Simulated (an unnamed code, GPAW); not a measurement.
**Ballistic transport through a Sb chain with a Na atom on top of one atom, cheap and dear**

How well does a Sb chain with a Na atom on top of one atom conduct at low bias, and how far do basis and functional move the answer?

Method: unnamed-code plane waves; Landauer transmission by layers, zero bias, in the first sound run; inputs show where later runs differ, in GPAW 26.7.0 and the unnamed code.

**1. The structure**

The cell holds 10 atoms: 9 Sb and 1 Na. Cell: a = 9.000 Å, b = 9.000 Å, c = 24.750 Å, α = 90.0°, β = 90.0°, γ = 90.0°. Regions: left lead, 4 atoms (4 Sb); channel, 2 atoms (1 Sb and 1 Na); right lead, 4 atoms (4 Sb). Vacuum lies along a and b. The structure is stacked along c, and the current runs across the ab planes.

**2. Plane waves, PBE**

Plane waves give the reference curve, free of the bias of atom-centred orbitals.

Input file input.yaml:

```yaml
crystal:
  lattice:
    - [9.0, 0.0, 0.0]
    - [0.0, 9.0, 0.0]
    - [0.0, 0.0, 24.75]
  atoms:
    - { symbol: Sb, position: [0.5, 0.5, 0.0555555556] }
    - { symbol: Sb, position: [0.5, 0.5, 0.1666666667] }
    - { symbol: Sb, position: [0.5, 0.5, 0.2777777778] }
    - { symbol: Sb, position: [0.5, 0.5, 0.3888888889] }
    - { symbol: Sb, position: [0.5, 0.5, 0.5] }
    - { symbol: Na, position: [0.8138, 0.5, 0.5] }
    - { symbol: Sb, position: [0.5, 0.5, 0.6111111111] }
    - { symbol: Sb, position: [0.5, 0.5, 0.7222222222] }
    - { symbol: Sb, position: [0.5, 0.5, 0.8333333333] }
    - { symbol: Sb, position: [0.5, 0.5, 0.9444444444] }
kpoints:
  mp_grid: { grid: [1, 1, 3] }
hamiltonian:
  xc: pbe
scf:
  occupations: { method: fermi_dirac, width: 0.1 }
output:
  transmission:
    leads: [[0, 1]]
    e_range: [-2, 2]
    de: 0.05
    kmesh: [1, 1]
    reduced_basis: true
  write_potential: true
  write_density: true
  volumetric_format: npy
  elf: true
```

Command:

```sh
$ dft run input.yaml --threads 2 --pin off --max-ram 4096MiB --backend cpu --events-out ev --progress --plain --runs-dir out
```

Numbers of over 12 decimals in the logs are rounded to 6 here.

The program printed:

```text
Engine: dft, aarch64-unknown-linux-gnu
Pseudopotentials: kind: paw
Pseudopotential: Sb, paw, valence charge 15, recommended cutoff 420 eV (normal), Sb.paw
Pseudopotential: Na, paw, valence charge 9, recommended cutoff 420 eV (normal), Na.paw
Functional definition: PBE
  parameter kappa = 0.804
  parameter beta = 0.066725
  exchange = pbe_x(kappa = kappa, mu = beta*pi^2/3)
  correlation = pbe_c(beta = beta)
Crystal: 10 atoms, lattice volume = 2004.750 Å³
Basis set: ecut = 420 eV, 39127 PW (Γ)
Bands: 87, of which v1, the nominal top of the filled ones, is band 72 counted from 1 (71 counted from 0)
Symmetry: 4 space group operations
Space group: Pmm2 (ITA 25), of the structure as read, at distance tolerance 1.3e-4 Å
k-points: 2 of 3
Non-local potential: Sb, projectors of the file, l = 0: 2, l = 1: 2, l = 2: 2, l = 3: 2
Non-local potential: Na, projectors of the file, l = 0: 3, l = 1: 2, l = 2: 1
PAW form: soft (Blöchl's): semilocal exchange-correlation on the pseudo side does not see the compensation charge
PAW one-centre angular grid: Sb, 590 points (default); XC on 64 Gauss nodes
PAW one-centre angular grid: Na, 110 points (default); XC on 64 Gauss nodes
Initial density: superposition of atomic densities (neutral atoms: chi_scale 0, normalization atom), corrected by the library's trained network
Initial wavefunctions: pseudopotential atomic-orbital guess
Functional: x = pbe(κ = 0.804, μ = 0.219515), c = pbe(β = 0.066725)
SCF iter   1: F=—  HF=-59837.565492 eV  |F-HF|=—  |Δ(HF+E_count)|=         —  Δρ=2.60e-3  dr2=2.33e0  ethr=1.77e-3  ⟨swp⟩=9.5  Hψ=709  notcnv=0  defer=1
preconditioner: auto → LDOS  [metal: Δε(μ)=0.071 eV  Ē_g=6.252 eV  σ=0.100 eV  W_gap=0.18  n_scr=200 (ndim 8)  ℏωp=5.6 eV  f_vac=0.719  D(μ)=7.68/eV (n_scr^D=18)  β→1.0]
SCF iter   2: F=—  HF=-59837.357481 eV  |F-HF|=—  |Δ(HF+E_count)|=   2.08e-1  Δρ=9.75e-4  dr2=3.42e-2  ethr=1.62e-3  ⟨swp⟩=4.5  Hψ=245  notcnv=0  defer=3
SCF iter   3: F=—  HF=-59837.363068 eV  |F-HF|=—  |Δ(HF+E_count)|=   5.59e-3  Δρ=5.58e-4  dr2=7.52e-3  ethr=2.38e-5  ⟨swp⟩=2.5  Hψ=341  notcnv=0  defer=3
SCF iter   4: F=—  HF=-59837.361156 eV  |F-HF|=—  |Δ(HF+E_count)|=   1.91e-3  Δρ=8.06e-5  dr2=2.72e-4  ethr=5.22e-6  ⟨swp⟩=2.0  Hψ=314  notcnv=0  defer=3
SCF iter   5: F=—  HF=-59837.361160 eV  |F-HF|=—  |Δ(HF+E_count)|=   3.90e-6  Δρ=3.53e-5  dr2=3.73e-5  ethr=1.89e-7  ⟨swp⟩=2.0  Hψ=293  notcnv=0  defer=3
SCF iter   6: F=—  HF=-59837.361323 eV  |F-HF|=—  |Δ(HF+E_count)|=   1.62e-4  Δρ=1.41e-5  dr2=3.98e-6  ethr=2.59e-8  ⟨swp⟩=2.0  Hψ=317  notcnv=0  defer=3
SCF iter   7: F=—  HF=-59837.361324 eV  |F-HF|=—  |Δ(HF+E_count)|=   1.02e-6  Δρ=3.63e-6  dr2=3.88e-7  ethr=2.76e-9  ⟨swp⟩=2.0  Hψ=318  notcnv=0  defer=3
SCF iter   8: F=-59837.361324 eV  HF=-59837.361324 eV  |F-HF|=1.44e-8  |Δ(HF+E_count)|=   1.49e-7  Δρ=1.19e-6  dr2=4.45e-8  ethr=6.94e-11  ⟨swp⟩=16.0  Hψ=543  notcnv=0
SCF 1 converged in 8 iterations: F = -59837.361324 eV  dr2 = 4.45e-8
  greatest PAW one-centre occupation: 0.999 electrons in one spin orbital (limit 2), on the Na atom at site 5 (counted from 0), in its partial waves of l = 0
transmission: 32 of 192 steps passed
transmission: 64 of 192 steps passed
[...]
transmission: 192 of 192 steps passed
WARN: The output density's exchange-correlation potential varies sharply where the density is thin. Do not read a vacuum level from v_tot or v_xc, or from such a field of the output density. On a cell that repeats whose density bears no net charge and no dipole along the vacuum's axis use v_es (v_loc + v_h of the components); under efield.dipole_correction with no amplitude use v_es + v_field, which holds any externa [...]
SCF converged after 8 iterations
Free energy (F): -59837.361324 eV
Harris-Foulkes:  -59837.361324 eV  (|F-HF|=1.44e-8)
Internal energy: -59837.121916 eV  (E = F + TS)
E sigma→0 (E₀):  -59837.241620 eV
Entropy (-TS):   -0.239408 eV (-23.941 meV/atom)
Fermi energy:    -2.476571 eV
--- Per-component energies (eV) ---
  E_band       = -3399.141839
  E_kinetic    = 1969.731646
  E_local      = -36374.584340  (includes V_loc(G=0)·N_el)
  E_nonlocal   = 3371.833445
  E_hartree    = 16507.362391
  E_xc         = -1271.266566
  E_vxc        = -896.843357  (∫ρ·V_xc dr)
  E_paw        = -41437.826263  (= ΣΔE_a)
  E_vpaw       = -4484.016432  (= ΣTr[D̂ρ^β])
  E_aug_tail   = -0.000045  (compensation charges beyond the density's cutoff)
  E_ewald      = -2602.372183
  E_smearing   = -0.239408  (= −TS)
  E_closure    = 0.000000  (closes the sum)
  Σ components = -59837.361324   (vs F -59837.361324, Δ=0.00e0)
--- Band table (eV) ---
  k-point 0: bands = [... 68 lower, -3.1808, -3.1615, -2.9689, -2.9671, -2.1412, -2.0750, -2.0275, -2.0077, ... 11 higher]
  k-point 1: bands = [... 68 lower, -3.4725, -2.9104, -2.8230, -2.5237, -2.4350, -1.8796, -1.6795, -1.5878, ... 11 higher]
--- Transmission ---
  basis      : 717 plane waves across, 32 finite elements along
  points     : 1, standing for a mesh of 1 x 1
  energies   : 81 from -2.000000 to 2.000000 eV about the Fermi level, 0.050000 eV apart; the leads are filled to 0.000000 eV, and channels, transmission and decay are at 0.000000 eV
  crystal 0  : Sb1, at the sites [0, 1], period 2.7500 Å, over 22.00 Å; its Hamiltonian steps by up to 38.0 meV: too much for a lead, lay more layers or, if its atoms are ordered, name the step of that order
    offset         : up to 0.0000 Å between an atom of the period and one for which it stands
    channels       : 3.000000e0 a spin
    conductance    : none, the energies end too early or step too widely for 300 K: set another output.transmission.e_range or a lower de, or, where they end at an eighth of basis.ecutwfc, a higher one
  junction   : crystal 0 to crystal 0, 0.70 to 22.70 Å
    transmission   : 2.979071e0 a spin
    error estimate : 1.941675e-4 a spin from the reduction of the transverse basis, at the most 1.216061e-3 at -1.600000 eV
    conductance    : none, the energies end too early or step too widely for 300 K: set another output.transmission.e_range or a lower de, or, where they end at an eighth of basis.ecutwfc, a higher one
```

The job ended after 2 min (2 threads of Arm Neoverse V2, shared host; peak memory 1.9 GiB; 2.8 min of CPU time).

Reading the cycles: dr2 is the Hartree energy of the density residual (eV), the measure of convergence; HF is the Harris–Foulkes estimate of the energy, which meets the free energy F at convergence.

Numbers from this step:

| Property | Result |
| --- | --- |
| free energy | -59837.3613 eV |
| smearing term TS | 0.2394 eV |
| symmetry operations | 4 |
| lead level | 0 eV from the Fermi level |
| transmission at the Fermi level (one spin) | 2.979 |
| open channels of the lead at the Fermi level (one spin) | 3 |
| step of the potential along the lead | 38 meV |
| offset of the lead | 0 Å |

One spin. The transmission, zone mean by energy, zero at the Fermi level:

energy (eV), transmission, zone mean and a bar from the least value:
```
    -2.00       1.00 
    -1.85       1.00 
    -1.70       1.00 
    -1.60       1.86 #############
    -1.45       2.77 ###########################
    -1.30       2.89 #############################
    -1.15       2.93 #############################
    -1.05       2.94 #############################
    -0.90       2.96 ##############################
    -0.75       2.97 ##############################
    -0.60       2.97 ##############################
    -0.50       2.98 ##############################
    -0.35       2.98 ##############################
    -0.20       2.98 ##############################
    -0.05       2.98 ##############################
     0.00       2.98 ##############################
     0.05       2.98 ##############################
     0.20       2.98 ##############################
     0.35       2.97 ##############################
     0.50       2.96 ##############################
     0.60       2.95 ##############################
     0.75       2.94 #############################
     0.90       2.92 #############################
     1.05       2.88 #############################
     1.15       2.85 ############################
     1.30       2.77 ###########################
     1.45       2.55 #######################
     1.55       2.86 ############################
     1.60       2.69 ##########################
     1.70       2.47 ######################
     1.85       2.01 ###############
     2.00       1.00
```

One spin. Table of open channels, zone mean by energy, zero at the Fermi level:

```
energy (eV)  open channels, zone mean
      -2.00                         1
      -1.85                         1
      -1.70                         1
      -1.60                         3
      -1.45                         3
      -1.30                         3
      -1.15                         3
      -1.05                         3
      -0.90                         3
      -0.75                         3
      -0.60                         3
      -0.50                         3
      -0.35                         3
      -0.20                         3
      -0.05                         3
       0.00                         3
       0.05                         3
       0.20                         3
       0.35                         3
       0.50                         3
       0.60                         3
       0.75                         3
       0.90                         3
       1.05                         3
       1.15                         3
       1.30                         3
       1.45                         3
       1.60                         3
       1.70                         3
       1.85                         3
       2.00                         1
```

Crystal 0, spin -, k parallel (0, 0); distinct values, listed up to 1.5 1/Å. The Im kz of the slowest decaying states by energy, zero at the Fermi level:

```
energy (eV)  decay 1 (Å⁻¹)  decay 2 (Å⁻¹)  decay 3 (Å⁻¹)  decay 4 (Å⁻¹)
    -2.0000          0.301          0.301           1.22           1.34
    -1.7500          0.172          0.173           1.19           1.31
    -1.5000           1.16           1.29           1.36           1.36
    -1.2500           1.13           1.26           1.34           1.34
    -1.0000           1.10           1.24           1.32           1.32
    -0.7500           1.07           1.21           1.29           1.29
    -0.5000           1.04           1.18           1.27           1.27
    -0.2500           1.01           1.15           1.24           1.25
     0.0000          0.974           1.12           1.21           1.22
     0.2500          0.939           1.09           1.19           1.20
     0.5000          0.903           1.06           1.16           1.17
     0.7500          0.865           1.03           1.13           1.14
     1.0000          0.825          0.998           1.10           1.11
     1.2500          0.784          0.964           1.06           1.09
     1.5000          0.739          0.928           1.03           1.06
     1.7500          0.693          0.892          0.999           1.03
     2.0000         0.0406         0.0418          0.642          0.854
```

Crystal 0, spin -, k parallel (0, 0). Table of Re kz of states that move upwards by energy, zero at the Fermi level:

```
energy (eV)  channel 1 (Å⁻¹)  channel 2 (Å⁻¹)  channel 3 (Å⁻¹)
      -2.00           -0.891                -                -
      -1.90           -0.883                -                -
      -1.80           -0.874                -                -
      -1.70           -0.865                -                -
      -1.55           -0.852            0.138            0.139
      -1.45           -0.844            0.209            0.210
      -1.35           -0.835            0.262            0.263
      -1.25           -0.827            0.306            0.307
      -1.15           -0.819            0.345            0.345
      -1.05           -0.811            0.380            0.380
      -0.90           -0.798            0.427            0.428
      -0.80           -0.790            0.457            0.457
      -0.70           -0.782            0.484            0.485
      -0.60           -0.774            0.511            0.511
      -0.50           -0.766            0.536            0.536
      -0.40           -0.758            0.560            0.560
      -0.25           -0.746            0.595            0.595
      -0.15           -0.738            0.618            0.618
      -0.05           -0.731            0.639            0.640
       0.00           -0.727            0.650            0.651
       0.05           -0.723            0.661            0.661
       0.15           -0.715            0.682            0.682
       0.25           -0.708            0.703            0.703
       0.40           -0.696            0.733            0.733
       0.50           -0.688            0.753            0.753
       0.60           -0.681            0.773            0.773
       0.70           -0.673            0.792            0.793
       0.80           -0.666            0.812            0.812
       0.90           -0.658            0.832            0.832
       1.05           -0.647            0.861            0.862
       1.15           -0.640            0.881            0.882
       1.25           -0.632            0.902            0.902
       1.35           -0.625            0.923            0.923
       1.45           -0.618            0.945            0.945
       1.55           -0.610            0.967            0.968
       1.70           -0.599             1.01             1.01
       1.80           -0.592             1.04             1.04
       1.90           -0.585             1.07             1.07
       2.00           -0.578                -                -
```

Table of electrostatic potential energy of an electron (with the applied field's), less the Fermi level, planar mean by z:

```
z (Å)  electrostatic potential energy of an electron (with the applied field's), less the Fermi level, planar mean (eV)
  0.0                                                                                                              4.46
  0.5                                                                                                              4.01
  1.0                                                                                                              3.28
  1.5                                                                                                              3.12
  2.0                                                                                                              3.58
  2.5                                                                                                              4.34
  3.0                                                                                                              4.33
  3.5                                                                                                              3.56
  4.0                                                                                                              3.08
  4.5                                                                                                              3.21
  5.0                                                                                                              3.93
  5.5                                                                                                              4.36
  6.0                                                                                                              3.88
  6.5                                                                                                              3.11
  7.0                                                                                                              2.91
  7.5                                                                                                              3.33
  8.0                                                                                                              4.03
  8.5                                                                                                              3.95
  9.0                                                                                                              3.10
  9.5                                                                                                              2.52
 10.0                                                                                                              2.52
 10.5                                                                                                              3.06
 11.0                                                                                                              3.27
 11.5                                                                                                              2.51
 12.0                                                                                                              1.12
 12.5                                                                                                             0.583
 13.0                                                                                                              1.85
 13.5                                                                                                              3.02
 14.0                                                                                                              3.29
 14.5                                                                                                              2.74
 15.0                                                                                                              2.45
 15.5                                                                                                              2.73
 16.0                                                                                                              3.57
 16.5                                                                                                              4.10
 17.0                                                                                                              3.72
 17.5                                                                                                              3.04
 18.0                                                                                                              2.93
 18.5                                                                                                              3.44
 19.0                                                                                                              4.23
 19.5                                                                                                              4.26
 20.0                                                                                                              3.52
 20.5                                                                                                              3.07
 21.0                                                                                                              3.24
 21.5                                                                                                              3.99
 22.0                                                                                                              4.45
 22.5                                                                                                              4.00
 23.0                                                                                                              3.27
 23.5                                                                                                              3.12
 24.0                                                                                                              3.59
 24.5                                                                                                              4.35
```

[end of part 1 of 3]

[Logs are printed without paths, hosts, clocks, repeated set-up lines and the standing remarks that a program may print on its own settings, such as how far it seeks lower states.]

[Hosts, paths, dates, database ids (printed as entryN), source tags and the programs' standing remarks are cut or masked in the printed files.]
